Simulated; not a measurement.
# Glassy nearly rigid 77ZrO2-23SiO2 (mol %) at 1800 K (90 atoms): from LDA to hybrid functionals, part 2 of 2

Aim: see how levels and forces of glassy nearly rigid 77ZrO2-23SiO2 (mol %) at 1800 K (90 atoms) change from semilocal to hybrid functionals, and at what cost.

Kohn-Sham DFT, PBE, PAW (set soft_2), plane waves.

The cell: 23 Zr, 7 Si and 60 O. The network of bonds at the start is that of the classical potential that made the cell. The Brillouin zone is sampled at Γ only, in a cell whose shortest periodic width is 11 Å.

So far. Step 8 (Functional B3LYP): Forces differ from the reference by 173 meV/Å r.m.s., 9.2 % of their size; the pressure by -1.2 GPa and the gap by +1.8 eV. It took 7.2 min and 21 cycles; the reference's time can't be set against it, since the two runs asked for unlike analyses. Step 9 (Other settings): The program set the tetrahedra aside and kept another filling, so they aren't tested. Forces differ from the reference by 0.27 meV/Å r.m.s., 0.014 % of their size.

## Step 11: What the reference run shows

With the settings judged, the reference run is read for its physics.

Neighbours are counted within 2.82 Å (O-Zr), 2.16 Å (O-Si).

Length of the force by element and coordination:

```csv
element,coordination,atoms,mean length of the force (eV/Å),spread,least,most
O,all,60,2.16,1.66,0.315,7.36
O,2,15,2.80,1.75,0.356,6.86
O,3,41,1.94,1.65,0.315,7.36
O,4,4,2.11,0.389,1.70,2.74
Si,all,7,6.49,2.16,3.09,10.1
Zr,all,23,2.76,0.847,1.03,4.47
Zr,5,2,3.82,0.649,3.17,4.47
Zr,6,17,2.79,0.734,1.03,4.39
Zr,7,3,2.29,0.835,1.22,3.25
Zr,8,1,1.53,0,1.53,1.53
```

Löwdin charges by element and coordination (they lack the spilled electrons, 0.045 e an atom on average):

```csv
element,coordination,atoms,mean charge (e),spread,least,most
O,all,60,-0.699,0.0533,-0.789,-0.607
O,2,15,-0.709,0.0621,-0.787,-0.616
O,3,41,-0.696,0.0493,-0.789,-0.607
O,4,4,-0.698,0.0532,-0.769,-0.642
Si,all,7,1.67,0.0301,1.60,1.71
Zr,all,23,1.49,0.0536,1.37,1.58
Zr,5,2,1.51,0.0251,1.49,1.54
Zr,6,17,1.49,0.0607,1.37,1.58
Zr,7,3,1.50,0.006,1.50,1.51
Zr,8,1,1.51,0,1.51,1.51
```

Density of states as counts of states in windows of 1 eV (from the Fermi level), total and the larger projections:

```csv
from (eV),to (eV),total,O p,Zr d,O s
-18,-17,36.8,0.2,2.5,30.6
-17,-16,10.4,0.0,0.7,8.8
-16,-15,0.1,0.0,0.0,0.1
-15,-10,0.0,0.0,0.0,0.0
-10,-9,3.6,2.4,0.2,0.3
-9,-8,8.4,5.5,0.6,0.7
-8,-7,13.4,9.7,1.5,0.4
-7,-6,40.3,29.2,6.4,0.6
-6,-5,62.2,46.7,11.5,0.6
-5,-4,73.5,59.6,10.0,0.7
-4,-3,72.9,63.1,6.6,0.6
-3,-2,63.2,57.3,3.9,0.4
-2,-1,22.5,20.8,1.1,0.1
-1,1,0.0,0.0,0.0,0.0
1,2,29.6,3.4,24.3,0.4
2,3,55.6,7.1,44.1,1.1
3,4,51.2,8.4,36.7,1.7
4,5,40.7,6.7,25.8,2.6
```

The curve was stored every 0.100 eV, coarse against its broadening of 0.08 eV, so these counts are rough.

Between -26 and -18 eV lie 73 more states.

The stored curve holds about 480 of the 664 electrons; the rest, give or take the few that broadening carries across the Fermi level, lie in deeper levels below its range.

The levels nearest the highest filled one (over half full), pooled over k-points and spins:

```csv
level less the highest filled one (eV),occupation
-0.401,2
-0.338,2
-0.289,2
-0.144,2
-0.0309,2
0,2
2.67,0
2.71,0
2.78,0
2.81,0
2.90,0
2.92,0
```

Electrostatic potential energy in the bc plane at fractional x = 0.129, with atoms of Zr and Si and O within 0.2 Å of it. With pseudopotentials it is smooth inside the atoms' cores, unlike the true potential.

Values in eV, 13 rows by 16 columns, each cell a mean:
```
 11  13  12  10   9  11  12  12  11  11  12  13  13  13  12  11
  4   3 -18   1  11  12  -3 -17   8  12  13  14  13  12   9   4
  1   1 -23   0  14  14  -6 -23   7  12   9  12  13  11   7   0
  4  11  13  14  14  14  13  11  10   9 -11   3  11  10   8  -3
-16  -1   9  14  14  14  14  12  11   9   6   7  10  11   6 -27
-34 -37  -2  12  14  14  13   8  12  11   9   9  11  12  11   1
-18 -17   4  11  10   9  11  12  14  13  12  11  10  10  11   5
-32   5  11  11   8   4   7  11  13  13  12   8   0  -4   5 -19
 -4   0   1   8   1   7   9  11  12  13  12   5 -20 -34  -4   2
 -9 -37 -34   0   9  12  12  10   7   6   9   8  -2  -7   0   4
 -6 -34 -29   1  12  13  11   5 -16 -26  -3   9  10   9 -24 -23
 10   5  -2 -27  -1  14  12   5 -20 -31  -6   8  11  12   6   6
 13  13   9 -11   5  13  13  11   6   3   7  11  12  13  13  13
```
Columns run along b (10.7 Å; values clipped at the 3rd and 97th percentile), rows up along c (10.7 Å). Atoms in or near the plane, at fractional coordinates: Zr at (0.11, 0.23), Si at (0.06, 0.55), O at (0.44, 0.83), O at (0.21, 0.08), O at (0.93, 0.18), O at (0.00, 0.41), O at (0.15, 0.83).

Valence density in the bc plane at fractional x = 0.129, with atoms of Zr and Si and O within 0.2 Å of it. It is the smooth field of the valence electrons, not physical close to the nuclei.

Ten steps, logarithmic in the rise over the least value, from '_' (0.0 e/Å³) to '@' (6.6 e/Å³), each cell a mean:
```
______..::::::::::..____............____________..::::--::..
....::--------::......::------::..______________..--====--::
::::==**####++--....::==**####==::..____________..::======--
--==++%%@@@@##==....::++%%@@@@**--..........____..::::------
----++##@@@@**--....::++%%@@%%++--::----==--..........::----
------==++++--::____..--++**++--::--++****++--........::----
++--::::::::..________..::::::::::--++####**--......::--++**
##++--......______________........::==++**==--..__..::++%%@@
%%**--::::::..__________..::::::..::::----::..____..::++%%@@
**==--------::..______..--====--::..........________..--++**
==::::--====--::..__..::--++++==--..__________________..--==
====--------::....__..::--==++==::..__________________..::--
##**==--::..............::::::::..____________....__..::==**
@@%%++--......::::::::........____________....::::::::--**@@
@@%%++--....::--====--::..______________..::--++****====**@@
##**==--::::==++**++==::..____________..::--==**%%##**====**
--==******====++**++--::..________......::--==**####++------
==**%%%%%%**======--::..______....::::::------==++++==++++==
++##%%%%%%##==::::....______..::======----::::::::==**%%%%**
++**%%%%%%**==--::..________::++####**++--::....::==##@@@@%%
==--==++++**##**==::______..--**%%%%##++::..____..--**##%%**
::....--++%%@@@@**--..____..::++####**==..________..--====--
____..::==##@@%%**--..__....::--====--::____________........
______..--++**++==::..____..::::::....______________......__
```
Columns run along b (10.7 Å), rows up along c (10.7 Å). Atoms in or near the plane, at fractional coordinates: Zr at (0.11, 0.23), Si at (0.06, 0.55), O at (0.44, 0.83), O at (0.21, 0.08), O at (0.93, 0.18), O at (0.00, 0.41), O at (0.15, 0.83).

Mean Löwdin charges: O -0.70, Si +1.67, Zr +1.49 e (they miss 0.61 % of the electrons, so they add up to more than the cell's charge). The largest share in the top eV of filled states is O p (93 % of the projected weight), and in the lowest eV of empty states Zr d (83 % of the projected weight).

## Step 12: Local order

Bonds and neighbours are counted at the geometry of the runs.

Density 4.39 g/cm³, 13.67 Å³ an atom.

Pair distribution functions g(r), in bins of 0.2 Å:

```
r (Å)  total   O-O  O-Zr  O-Si  Zr-Zr  Zr-Si  Si-Si
 1.40   0.11  0.00  0.00  1.07   0.00   0.00   0.00
 1.60   0.81  0.00  0.00  7.85   0.00   0.00   0.00
 1.80   0.38  0.00  0.10  3.32   0.00   0.00   0.00
 2.00   1.38  0.00  4.06  0.00   0.00   0.00   0.00
 2.20   1.61  0.00  4.72  0.00   0.00   0.00   0.00
 2.40   0.73  0.68  1.26  0.00   0.00   0.00   0.00
 2.60   0.81  1.61  0.26  0.00   0.00   0.00   0.00
 2.80   1.13  2.31  0.27  0.14   0.00   0.00   0.00
 3.00   1.10  2.06  0.23  0.26   0.62   0.67   2.33
 3.20   0.89  1.38  0.24  0.34   0.91   2.08   1.98
 3.40   0.90  0.92  0.37  1.40   1.77   2.59   0.00
 3.60   0.96  0.84  0.58  0.99   2.89   2.40   0.00
 3.80   0.91  0.64  0.77  1.84   1.79   1.52   0.00
 4.00   0.99  0.70  1.08  1.37   2.20   0.58   0.00
 4.20   1.14  0.79  1.58  1.46   1.05   0.17   3.39
 4.40   1.02  0.72  1.52  1.27   0.38   0.47   1.07
 4.60   1.07  0.86  1.48  0.89   0.53   1.30   1.83
 4.80   1.00  0.97  1.23  0.56   0.88   0.66   1.79
 5.00   1.03  1.06  1.16  0.75   0.52   1.23   0.00
 5.20   1.12  1.32  1.05  0.90   0.55   1.02   1.46
```

Bonds by pair of elements; cutoffs follow the first minimum of g(r), held within bounds set by covalent radii, and pairs that aren't listed don't count as bonded:

| pair A-B | cutoff (Å) | bonds | mean length (Å) | spread (Å) | shortest (Å) | B about A | A about B |
| --- | --- | --- | --- | --- | --- | --- | --- |
| O-Zr | 2.82 | 141 | 2.19 | 0.181 | 1.89 | 2.35 | 6.13 |
| O-Si | 2.16 | 28 | 1.64 | 0.107 | 1.48 | 0.467 | 4 |

How many atoms have how many bonded neighbours:

```
element  mean   2   3  4  5   6  7  8
      O  2.82  15  41  4  0   0  0  0
     Si     4   0   0  7  0   0  0  0
     Zr  6.13   0   0  0  2  17  3  1
```

First main peaks of g(r), for some of the pairs, lie near 2.9 Å (O-O), 2.1 Å (O-Zr), 1.6 Å (O-Si), 3.6 Å (Zr-Zr) and 3.5 Å (Zr-Si). By these cutoffs 68 % of O atoms have 3, all Si atoms have 4 and 74 % of Zr atoms have 6 bonded neighbours.

The surroundings of Zr8, which has 5 bonded neighbours where the commonest count for Zr is 6, nearest first, numbered as they follow in the input and with coordinates relative to it.

```csv
atom,x,y,z,distance (Å),bonds,Löwdin charge (e),Fx,Fy,Fz (eV/Å)
Zr8,0.00,0.00,0.00,0.00,5,1.49,3.48,-2.16,-1.78
O62,-1.80,0.50,0.27,1.89,3,-0.68,-3.51,1.55,2.09
O49,1.06,1.72,0.15,2.02,3,-0.69,0.37,1.72,-0.76
O33,0.88,-0.38,-1.79,2.03,2,-0.66,-0.96,-0.52,-0.25
O52,1.62,-0.60,1.25,2.13,2,-0.77,-1.31,-0.96,-0.88
O36,-0.71,-1.94,0.68,2.17,3,-0.68,0.38,-1.33,0.85
O74,-1.67,-1.70,-2.13,3.20,3,-0.77,-0.36,-0.61,-0.52
Si27,-3.04,0.28,1.51,3.40,4,1.68,1.17,-6.17,-7.86
Zr3,2.93,1.76,-0.75,3.50,6,1.55,0.26,-1.96,0.76
Si25,3.02,-0.24,1.84,3.54,4,1.68,3.87,-2.96,-2.62
```

The column of bonds counts only the pairs O-Zr within 2.82 Å, O-Si within 2.16 Å; other neighbours, such as metal atoms beside each other in a compound, aren't counted, and periodic images can show an atom twice.

## Step 13: Results

| Property | Result |
| --- | --- |
| free energy per atom | -1498.2148 eV/atom |
| pressure | -1.812 GPa |
| r.m.s. force component | 1.891 eV/Å |
| gap (highest filled to lowest empty level) | 2.667 eV |
| wall time of the 8 DFT runs | 26 min |

What this shows: In order of size, the gap is 2.60 eV (LDA), 2.64 eV (PBEsol), 2.67 eV (PBE), 3.08 eV (r2SCAN), 4.14 eV (HSE06), 4.46 eV (B3LYP) and 4.91 eV (PBE0). Among the changes of functional, dispersion, potentials or spin set against this reference, functional PBE0 moves the forces most, by 177 meV/Å r.m.s. (9.4 %). The gap changes by +1.47 eV with HSE06.

The highest filled and lowest empty levels differ by 2.67 eV (at Γ alone); a semilocal functional tends to put such gaps too low. In a disordered cell it changes from sample to sample, and tail or defect levels can set it. Counting bonds as in the table, 68 % of O atoms have 3, all Si atoms have 4 and 74 % of Zr atoms have 6 bonded neighbours.

What to keep in mind: The force components of 1.9 eV/Å r.m.s. come partly from thermal motion and partly from the difference between the classical potential and DFT. The pressure of -1.8 GPa is that of one thermal frame, in which the classical model's bond lengths enter as well as the volume, without the kinetic term.

Measured cost of this study's runs, whether or not they are used above (SCF and DOS, Zr23Si7O60, 90 atoms, k-mesh 1×1×1), all on 4 threads of Arm Neoverse V2, shared host:

| level | cutoff | runs | wall time |
| --- | --- | --- | --- |
| PBE | 420 eV | 2 | 26 s to 1.9 min each |
| HSE06 | 420 eV | 1 | 7 min |
| r2SCAN | 500 eV | 1 | 56 s |
| LDA | 420 eV | 1 | 25 s |
| PBE0 | 420 eV | 1 | 8 min |
| PBEsol | 420 eV | 1 | 27 s |
| B3LYP | 420 eV | 1 | 7.2 min |

[Logs are printed without paths, hosts, clocks, repeated set-up lines and the standing remarks that a program may print on its own settings, such as how far it seeks lower states.]

[Hosts, paths, dates, database ids (printed as entryN), source tags and the programs' standing remarks are cut or masked in the printed files.]
